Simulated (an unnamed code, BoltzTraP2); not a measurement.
# Carriers in CsCuI2 (invented, alpha-NaFeO2 type), part 2 of 3

Aim: where do the bands of CsCuI2 (invented, alpha-NaFeO2 type) have their extrema, how heavy are electrons and holes, and what Seebeck coefficient follows?

unnamed code; DFT PBEsol, scalar-relativistic, plane waves, PAW.

So far, gap on the ground-state mesh (eV): step 2 (a first look on a coarse mesh) 1.21; step 3 (relaxing cell and atoms) 1.30.

## (4) Relaxing the structure

Gaps and masses hang on the geometry, which is therefore relaxed at this level first.

The input, input.yaml:

```yaml
crystal:
  lattice:
    - [2.1652758789, 1.2501226116, 8.3236189652]
    - [-2.1652758789, 1.2501226116, 8.3236189652]
    - [0.0, -2.5002452231, 8.3236189652]
  atoms:
    - { symbol: Cs, position: [1.0, 0.0, 0.0] }
    - { symbol: Cu, position: [0.5, 0.5, 0.5] }
    - { symbol: I, position: [0.2247605552, 0.2247605552, 0.2247605552] }
    - { symbol: I, position: [0.7752394448, 0.7752394448, 0.7752394448] }
kpoints:
  mp_grid: { grid: [9, 9, 9] }
hamiltonian:
  xc: pbesol
scf:
  occupations: { method: gaussian, width: 0.02 }
output:
  forces: true
  stress: true
  eigenvalues: true
  write_density: true
  write_potential: true
  elf: true
  volumetric_format: npy
relax:
  adjacent_minimum: "off"
  f_tol: 0.005
  max_steps: 80
  cell: { stress_tol: 0.05 }
```

Command:

```console
dft run input.yaml --threads 2 --pin off --max-ram 5120MiB --backend cpu --events-out ev --progress --plain --runs-dir out
```

Numbers of over 12 decimals in the logs are rounded to 6 here.

Log:

```text
[...]
Crystal: 4 atoms, lattice volume = 135.185 Å³
Basis set: ecut = 420 eV, 2679 PW (Γ), FFT grids on a1−a2, a2, −a2+a3, exchange–correlation on 60×120×60 points (8 copies of the dense FFT grid, shifted against one another)
Bands: 38, of which v1, the nominal top of the filled ones, is band 31 counted from 1 (30 counted from 0)
Symmetry: 12 space group operations
[...]
k-points: 85 of 729
[...]
SCF iter   1: F=—  HF=-27041.515819 eV  |F-HF|=—  |Δ(HF+E_count)|=         —  Δρ=5.32e-3  dr2=2.99e-2  ethr=1.77e-3  ⟨swp⟩=8.9  Hψ=15335  notcnv=0  defer=2
[...]
SCF iter   8: F=-27041.508244 eV  HF=-27041.508244 eV  |F-HF|=2.08e-8  |Δ(HF+E_count)|=   7.83e-8  Δρ=5.63e-6  dr2=4.73e-8  ethr=1.61e-10  ⟨swp⟩=15.3  Hψ=24676  notcnv=0
SCF 1 converged in 8 iterations: F = -27041.508244 eV  dr2 = 4.73e-8
[...]
relax step   1: F+E_penalty+E_count = -27041.50824388 eV  Δ(F+E_penalty+E_count) = +0.000e0 eV  max|allowed force component| = 1.676e-2 eV/Å  Δτ_max = 0.0000 Å  P = +0.036 GPa  Ω = 135.185 Å³  (8 SCF iters, dr2 threshold 1.00e-7 eV, accepted)
Crystal: 4 atoms, lattice volume = 135.362 Å³
[...]
SCF iter   6: F=-27041.508855 eV  HF=-27041.508855 eV  |F-HF|=3.30e-9  |Δ(HF+E_count)|=   1.77e-8  Δρ=2.29e-6  dr2=1.15e-8  ethr=8.36e-11  ⟨swp⟩=10.8  Hψ=22942  notcnv=0
SCF 2 converged in 6 iterations: F = -27041.508855 eV  dr2 = 1.15e-8
relax step   2: F+E_penalty+E_count = -27041.50885523 eV  Δ(F+E_penalty+E_count) = -6.113e-4 eV  max|allowed force component| = 2.846e-2 eV/Å  Δτ_max = 0.0078 Å  P = +0.061 GPa  Ω = 135.362 Å³  energy of the carried Pulay correction = -2.858e-5 eV  (6 SCF iters, dr2 threshold 5.18e-8 eV, accepted)
Crystal: 4 atoms, lattice volume = 135.508 Å³
Basis set: ecut = 420 eV, 2673 PW (Γ), FFT grids on a1−a2, a2, −a2+a3, exchange–correlation on 60×120×60 points (8 copies of the dense FFT grid, shifted against one another)
[...]
SCF iter   5: F=-27041.509073 eV  HF=-27041.509073 eV  |F-HF|=1.72e-9  |Δ(HF+E_count)|=   8.08e-9  Δρ=3.18e-6  dr2=2.35e-8  ethr=8.17e-11  ⟨swp⟩=8.0  Hψ=23495  notcnv=0
SCF 3 converged in 5 iterations: F = -27041.509073 eV  dr2 = 2.35e-8
relax step   3: F+E_penalty+E_count = -27041.50907319 eV  Δ(F+E_penalty+E_count) = -2.180e-4 eV  max|allowed force component| = 1.289e-2 eV/Å  Δτ_max = 0.0024 Å  P = +0.036 GPa  Ω = 135.508 Å³  energy of the carried Pulay correction = -5.203e-5 eV  (5 SCF iters, dr2 threshold 5.06e-8 eV, accepted)
[...]
relax step   4: F+E_penalty+E_count = -27041.50911669 eV  Δ(F+E_penalty+E_count) = -4.350e-5 eV  max|allowed force component| = 9.168e-6 eV/Å  Δτ_max = 0.0019 Å  P = +0.002 GPa  Ω = 135.700 Å³  energy of the carried Pulay correction = -8.298e-5 eV  (6 SCF iters, dr2 threshold 1.04e-8 eV, accepted)
[...]
SCF iter   8: F=-27041.509207 eV  HF=-27041.509207 eV  |F-HF|=0.00e0  |Δ(HF+E_count)|=  8.00e-11  Δρ=4.19e-8  dr2=3.06e-12  ethr=1.00e-12  ⟨swp⟩=6.9  Hψ=14773  notcnv=0
SCF 5 converged in 8 iterations: F = -27041.509207 eV  dr2 = 3.06e-12
relax step   5: F+E_penalty+E_count = -27041.50920656 eV  Δ(F+E_penalty+E_count) = -8.987e-5 eV  max|allowed force component| = 9.687e-5 eV/Å  Δτ_max = 0.0000 Å  P = +0.002 GPa  Ω = 135.700 Å³  stress off target by 2.28e-3 GPa  SCF on the basis re-selected at this cell (its energy is not comparable with the rows above)  (8 SCF iters)
basis re-selected at this cell: Δ(F+E_penalty+E_count) = -8.987e-5 eV, ΔP = -0.001 GPa vs the last step (what re-selecting the basis moved, of the pressure what is left beyond the Pulay correction that the steps carried, after the strain that the cell walked since its last selection, with what the two solves' SCF thresholds leave and, on support functions, any second-order correction that the steps lacked; it is no m [...]
SCF converged after 8 iterations
Free energy (F): -27041.509207 eV
[...]
Internal energy: -27041.509207 eV  (E = F + TS)
E sigma→0 (E₀):  -27041.509207 eV
Fermi energy:    8.197737 eV
[...]
--- Forces (eV/Å), atoms counted from 1 ---
  atom   1  Cs     0.00000000     0.00000000    -0.00000000
  atom   2  Cu     0.00000000     0.00000000     0.00000000
  atom   3  I      0.00000000     0.00000000     0.00009687
  atom   4  I      0.00000000    -0.00000000    -0.00009687
  max |Σ_I F_I| component: 2.71e-20 eV/Å
--- Stress (GPa, compression-positive) ---
        0.001672       0.000000      -0.000000
        0.000000       0.001672       0.000000
       -0.000000       0.000000       0.002275
  P = ⅓ Tr σ = 0.0019 GPa (0.019 kbar)
--- Band table (eV; the first three rows and the last of 85) ---
  k-point 0: bands = [... 27 lower, 6.3978, 6.5431, 7.4566, 7.4566, 8.8666, 10.4148, 10.8517, 11.9082, ... 3 higher]
  k-point 1: bands = [... 27 lower, 6.5003, 6.6202, 7.3139, 7.4449, 9.3011, 10.6617, 11.1011, 11.7847, ... 3 higher]
  k-point 2: bands = [... 27 lower, 6.5553, 6.6453, 7.0878, 7.4452, 9.9362, 10.5850, 10.9548, 12.1094, ... 3 higher]
  k-point 84: bands = [... 27 lower, 6.4924, 6.6610, 7.2979, 7.4694, 9.9034, 10.2135, 11.2059, 11.6134, ... 3 higher]
--- Relaxed structure (4 steps of the walk, 4 accepted, 1 SCFs on fresh bases) ---
[...]
cell:  # Å, volume = 135.7001 Å³
    - [2.176069, 1.256354, 8.272637]
    - [-2.176069, 1.256354, 8.272637]
    - [-3.512090562357155e-19, -2.512709, 8.272637]
  atoms:
    - { symbol: Cs, position: [1.0, 0.0, 0.0] }
    - { symbol: Cu, position: [0.500000, 0.500000, 0.500000] }
    - { symbol: I, position: [0.224621, 0.224621, 0.224621] }
    - { symbol: I, position: [0.775379, 0.775379, 0.775379] }
```

Elapsed: 42 s, on 2 threads of Intel Xeon 6975P-C (Granite Rapids), shared host; peak memory 0.74 GiB.

Relaxation path:

```tsv
step	energy less that of the first step (eV)	largest force component (eV/Å)	pressure (GPa)	volume (Å³)
1	0.0000	0.0168	0.04	135.19
2	-0.0006	0.0285	0.06	135.36
3	-0.0008	0.0129	0.04	135.51
4	-0.0009	0.0000	0.00	135.70
5*	-0.0010	0.0001	0.00	135.70
```

Relaxation steps marked * repeat the geometry before them on a plane-wave basis chosen anew for their cell, so energy and pressure can jump there.

The run keeps the 12 symmetry operations that it works with, so distortions that break them were not tested.

```tsv
conventional cell, symmetrised	before	after	change
a (Å)	4.331	4.352	+0.5 %
b (Å)	4.331	4.352	+0.5 %
c (Å)	24.971	24.818	-0.6 %
volume (Å³/atom)	33.80	33.93	+0.4 %
```

This step gave:

```
free energy                         : -27041.5092 eV
pressure                            : 0.001873 GPa
energy per atom                     : -6760.3773 eV
volume per atom                     : 33.93 Å³
VBM k                               : 0.4444, 0.4444, 0.4444
gap on the ground-state mesh        : 1.338 eV
direct gap on the ground-state mesh : 1.410 eV
```

ELF in the ac plane of the cell as run, not the conventional one, at fractional y = 0.000, with atoms of Cs within 0.2 Å of it. It is the smooth field of the valence electrons, not physical close to the nuclei.

Ten even steps from '_' (0.01) to '@' (0.89), each cell a mean:
```
__..##@@**..__--++**++--......::::::____::%%@@++
**::--%%@@++....++####**++::..__....______--%%@@
@@##++##@@%%--..--**######**--..____________--%%
##@@@@%%@@@@##::..++########**==::____________::
::**@@@@@@@@@@++..::**%%########++::____________
__..==%%@@@@@@##::..==############++::__________
::....--**%%@@%%++....++%%##########++::____..::
====::....==**##++::__::**%%####**####++::__..::
++****==....::--==::____--##%%##########==..__::
==**####++--..__....____..==##%%########**--....
::**########==..__________..==##%%########**::..
..==######%%##**::__________..--**%%########++..
..::++########%%##--..__________::++##%%####**--
::..--**########%%##==..__________..==**######++
--....==##########%%##--____..::::....::++**##**
--..__..++####**####%%##::__..==++++::....--++++
--..____::++####**####%%**..__--##%%##++::....--
....______::**############==..::**@@@@@@##--..__
____________::++########%%##--..==%%@@@@@@%%++..
::____________::++##########++....**@@@@@@@@@@**
##::____________..==**########==..--%%@@%%##%%@@
@@##--____________..--++######**::..==@@@@++--##
**@@##::____..........::==******==....**@@##::..
__**@@##::__..------::....::==++==::__::##@@**__
```
Columns run along a (8.6 Å), rows up along c (8.6 Å). Atoms in or near the plane, at fractional coordinates: Cs at (0.00, 0.00).

Electrostatic potential energy in the ac plane of the cell as run, not the conventional one, at fractional y = 0.000, with atoms of Cs within 0.2 Å of it. With pseudopotentials it is smooth inside the atoms' cores, unlike the true potential.

Ten even steps from '0' (-18 eV) to '9' (12 eV), each cell a mean:
```
110268999999999999998510
010037899988999999999851
100004899987789999999985
620002689987567999999998
863001478987545789999999
987532468998632368999999
999875567899852136899999
999988777899974213689999
999998888889997421379999
998899988889999742257999
998788999888999975346899
998667899998899998655799
998744589999889999877789
999853257999988899988889
999974224799988888999999
999986312479998877889999
999998631258998876678999
999999863225899875446889
999999986434789885212478
899999998754689987300036
689999999987678998500002
158999999998888999730000
015899999999999999862011
101689999999999999986101
```
Columns run along a (8.6 Å; values clipped at the 3rd and 97th percentile), rows up along c (8.6 Å). Atoms in or near the plane, at fractional coordinates: Cs at (0.00, 0.00).

Valence density in the ac plane of the cell as run, not the conventional one, at fractional y = 0.000, with atoms of Cs within 0.2 Å of it. It is the smooth field of the valence electrons, not physical close to the nuclei.

Values in e/Å³, 13 rows by 16 columns, each cell a mean:
```
0.4 0.7 0.8 0.2 0.1 0.1 0.2 0.2 0.1 0.1 0.1 0.1 0.0 0.1 0.4 0.9
0.8 1.0 1.1 0.7 0.2 0.1 0.2 0.3 0.3 0.2 0.1 0.0 0.0 0.0 0.0 0.2
0.1 0.5 0.9 0.9 0.4 0.1 0.1 0.3 0.6 0.6 0.4 0.1 0.0 0.0 0.0 0.0
0.1 0.1 0.2 0.4 0.4 0.2 0.1 0.1 0.4 0.7 0.9 0.5 0.2 0.1 0.0 0.0
0.1 0.1 0.1 0.1 0.1 0.1 0.1 0.0 0.1 0.3 0.8 0.9 0.6 0.2 0.1 0.1
0.1 0.2 0.3 0.2 0.1 0.1 0.0 0.0 0.0 0.1 0.3 0.6 0.7 0.5 0.2 0.1
0.1 0.2 0.4 0.5 0.3 0.1 0.0 0.0 0.0 0.0 0.1 0.2 0.4 0.4 0.3 0.1
0.1 0.1 0.3 0.7 0.8 0.5 0.2 0.1 0.0 0.0 0.1 0.1 0.1 0.2 0.2 0.2
0.1 0.1 0.1 0.3 0.8 0.9 0.6 0.2 0.1 0.1 0.1 0.2 0.1 0.1 0.1 0.1
0.0 0.0 0.0 0.1 0.3 0.7 0.8 0.6 0.2 0.1 0.1 0.3 0.5 0.4 0.2 0.1
0.1 0.0 0.0 0.0 0.1 0.2 0.4 0.6 0.4 0.2 0.1 0.2 0.7 1.0 0.8 0.4
0.6 0.1 0.0 0.0 0.0 0.1 0.1 0.2 0.3 0.2 0.1 0.1 0.4 1.0 0.9 0.9
0.7 0.8 0.2 0.0 0.0 0.1 0.1 0.1 0.1 0.1 0.1 0.1 0.1 0.4 0.9 0.3
```
Columns run along a (8.6 Å), rows up along c (8.6 Å). Atoms in or near the plane, at fractional coordinates: Cs at (0.00, 0.00).

## (5) Tight relaxation

The runs that follow take small differences, which need a base closer to rest than an ordinary relaxation gives.

The input, input.yaml:

```yaml
crystal:
  lattice:
    - [2.1760694244, 1.2563542679, 8.2726368587]
    - [-2.1760694244, 1.2563542679, 8.2726368587]
    - [0.0, -2.5127085358, 8.2726368587]
  atoms:
    - { symbol: Cs, position: [1.0, 0.0, 0.0] }
    - { symbol: Cu, position: [0.5, 0.5, 0.5] }
    - { symbol: I, position: [0.2246214725, 0.2246214725, 0.2246214725] }
    - { symbol: I, position: [0.7753785275, 0.7753785275, 0.7753785275] }
kpoints:
  mp_grid: { grid: [9, 9, 9] }
hamiltonian:
  xc: pbesol
scf:
  occupations: { method: fixed }
output:
  forces: true
  stress: true
  eigenvalues: true
relax:
  adjacent_minimum: "off"
  f_tol: 0.001
  max_steps: 60
  cell: { stress_tol: 0.01 }
```

Log:

```text
[...]
Crystal: 4 atoms, lattice volume = 135.700 Å³
Basis set: ecut = 420 eV, 2673 PW (Γ), FFT grids on a1−a3, a2−a3, a3, exchange–correlation on 60×60×120 points (8 copies of the dense FFT grid, shifted against one another)
Bands: 38, of which v1, the nominal top of the filled ones, is band 31 counted from 1 (30 counted from 0)
Symmetry: 12 space group operations
[...]
--- Relaxed structure (1 steps of the walk, 1 accepted, 1 SCFs on fresh bases) ---
[...]
cell:  # Å, volume = 135.7001 Å³
    - [2.176069, 1.256354, 8.2726368587]
    - [-2.176069, 1.256354, 8.2726368587]
    - [0.0, -2.512709, 8.2726368587]
  atoms:
    - { symbol: Cs, position: [1.0, 0.0, 0.0] }
    - { symbol: Cu, position: [0.5, 0.5, 0.500000] }
    - { symbol: I, position: [0.2246214725, 0.2246214725, 0.224621] }
    - { symbol: I, position: [0.775379, 0.775379, 0.775379] }
[key lines of the parts left out:]
SCF converged after 8 iterations
Free energy (F): -27041.509207 eV
Fermi energy:    7.528489 eV
P = ⅓ Tr σ = 0.0019 GPa (0.019 kbar)
```

Run time: 17 s. Hardware: 2 threads; peak memory 0.72 GiB.

Little changed from the start: no atom moved by 0.005 Å and no cell edge by 0.1 %.

Numbers from this step:

| Quantity | Value |
| --- | --- |
| pressure | 0.001874 GPa |

## (6) Bands over the whole zone

Transport needs the bands over the whole zone. They are solved at fixed density on 18×18×18 points, with empty bands.

The input, input.yaml:

```yaml
crystal:
  lattice:
    - [2.1760694244, 1.2563542679, 8.2726368587]
    - [-2.1760694244, 1.2563542679, 8.2726368587]
    - [0.0, -2.5127085359, 8.2726368587]
  atoms:
    - { symbol: Cs, position: [1.0, 0.0, 0.0] }
    - { symbol: Cu, position: [0.5, 0.5, 0.5] }
    - { symbol: I, position: [0.2246214725, 0.2246214725, 0.2246214725] }
    - { symbol: I, position: [0.7753785275, 0.7753785275, 0.7753785275] }
kpoints:
  mp_grid: { grid: [9, 9, 9] }
  band_path:
    path:
      - [[0.0, 0.0, 0.0], [0.5, 0.5, 0.5], [0.81795727, 0.18204273, 0.5]]
      - [[0.5, -0.18204273, 0.18204273], [0.5, 0.0, 0.0], [0.0, 0.0, 0.0], [0.34102136, -0.34102136, 0.0]]
      - [[0.65897864, 0.0, 0.34102136], [0.5, 0.0, 0.5], [0.0, 0.0, 0.0]]
    npoints: 8
hamiltonian:
  xc: pbesol
scf:
  occupations: { method: gaussian, width: 0.01 }
  n_extra_bands: 10
output:
  eigenvalues: true
  boltztrap: { nscf_kmesh: [18, 18, 18] }
checkpoint:
  read: start.run
  write: ck
  compress: false
  write_wavefunctions: false
  write_every: 100000
```

Log:

```text
Warning: checkpoint.read: basis.xc_grid differs: saved 2, current 1 (points along each axis for each point of the dense box; where the key is left out runs that use forces, runs that use the stress, dielectric runs by a finite field, finite-displacement phonons, runs of phonons.displacement_patterns under a GGA or a meta-GGA, phonons by method: dfpt, dielectric runs by the response, runs on support functions, runs on [...]
[...]
Crystal: 4 atoms, lattice volume = 135.700 Å³
Basis set: ecut = 420 eV, 2673 PW (Γ), FFT grids on a1−a3, a2−a3, a3
Bands: 41, of which v1, the nominal top of the filled ones, is band 31 counted from 1 (30 counted from 0)
Symmetry: 12 space group operations
[...]
k-points: 85 of 729
[...]
SCF iter   3: F=-27041.509209 eV  HF=-27041.509209 eV  |F-HF|=1.64e-9  |Δ(HF+E_count)|=   1.40e-9  Δρ=1.39e-6  dr2=2.48e-9  ethr=9.67e-12  ⟨swp⟩=1.0  Hψ=7729  notcnv=0
SCF 1 converged in 3 iterations: F = -27041.509209 eV  dr2 = 2.48e-9
[...]
NSCF: frozen V_eff on 59 k-points
[...]
SCF converged after 3 iterations
Free energy (F): -27041.509209 eV
[...]
Internal energy: -27041.509209 eV  (E = F + TS)
E sigma→0 (E₀):  -27041.509209 eV
Fermi energy:    8.197585 eV
[...]
--- Band table (eV; the first three rows and the last of 85) ---
  k-point 0: bands = [... 27 lower, 6.3978, 6.5430, 7.4566, 7.4566, 8.8666, 10.4148, 10.8518, 11.9082, ... 6 higher]
  k-point 1: bands = [... 27 lower, 6.5003, 6.6202, 7.3139, 7.4449, 9.3011, 10.6617, 11.1011, 11.7847, ... 6 higher]
  k-point 2: bands = [... 27 lower, 6.5553, 6.6453, 7.0878, 7.4452, 9.9362, 10.5850, 10.9548, 12.1094, ... 6 higher]
  k-point 84: bands = [... 27 lower, 6.4924, 6.6610, 7.2979, 7.4694, 9.9034, 10.2135, 11.2059, 11.6134, ... 6 higher]
```

The job ended after 35 s (2 threads; peak memory 1.6 GiB; 69 s of CPU time).

Electronic bands along the path, in eV, zero at the Fermi level of the run; v1 is the highest filled band, c1 the lowest empty one:

```tsv
point	v4	v3	v2	v1	c1	c2	c3	c4
Γ	-1.80	-1.66	-0.74	-0.74	0.67	2.22	2.65	3.71
halfway	-1.80	-1.64	-0.70	-0.70	1.10	2.04	2.75	3.75
T	-1.80	-1.64	-0.67	-0.67	1.51	1.99	2.65	3.77
halfway	-1.61	-1.60	-1.04	-0.84	2.19	2.31	2.70	3.69
H2	-1.65	-1.62	-1.02	-0.94	2.02	3.28	3.32	4.18
jump to H0	-1.65	-1.62	-1.02	-0.94	2.02	3.28	3.32	4.18
halfway	-1.69	-1.63	-1.01	-0.92	2.03	2.31	3.70	3.87
L	-1.72	-1.71	-0.86	-0.69	1.65	1.88	3.07	4.07
halfway	-1.65	-1.56	-1.13	-0.75	1.80	2.29	2.82	3.96
Γ	-1.80	-1.66	-0.74	-0.74	0.67	2.22	2.65	3.71
halfway	-1.61	-1.56	-1.04	-1.02	2.04	2.62	2.66	4.32
S0	-1.64	-1.63	-1.05	-0.93	2.02	3.31	3.33	4.21
jump to S2	-1.64	-1.63	-1.05	-0.93	2.02	3.31	3.33	4.21
halfway	-1.69	-1.66	-1.02	-0.85	1.57	2.19	3.73	4.10
F	-1.72	-1.72	-1.05	-0.81	1.13	1.55	3.45	4.80
halfway	-1.65	-1.57	-1.02	-0.74	1.90	2.27	2.70	3.96
Γ	-1.80	-1.66	-0.74	-0.74	0.67	2.22	2.65	3.71
```

The path shows an indirect gap of 1.34 eV (valence top at T, conduction bottom at Γ). The least direct gap is 1.41 eV.

(Continued in part 3 of 3.)

[Launcher and loader lines and one remark on files are left out of these logs.]

[Logs are printed without paths, hosts, clocks, repeated set-up lines and the standing remarks that a program may print on its own settings, such as how far it seeks lower states.]

[Hosts, paths, dates, database ids (printed as entryN), source tags and the programs' standing remarks are cut or masked in the printed files.]
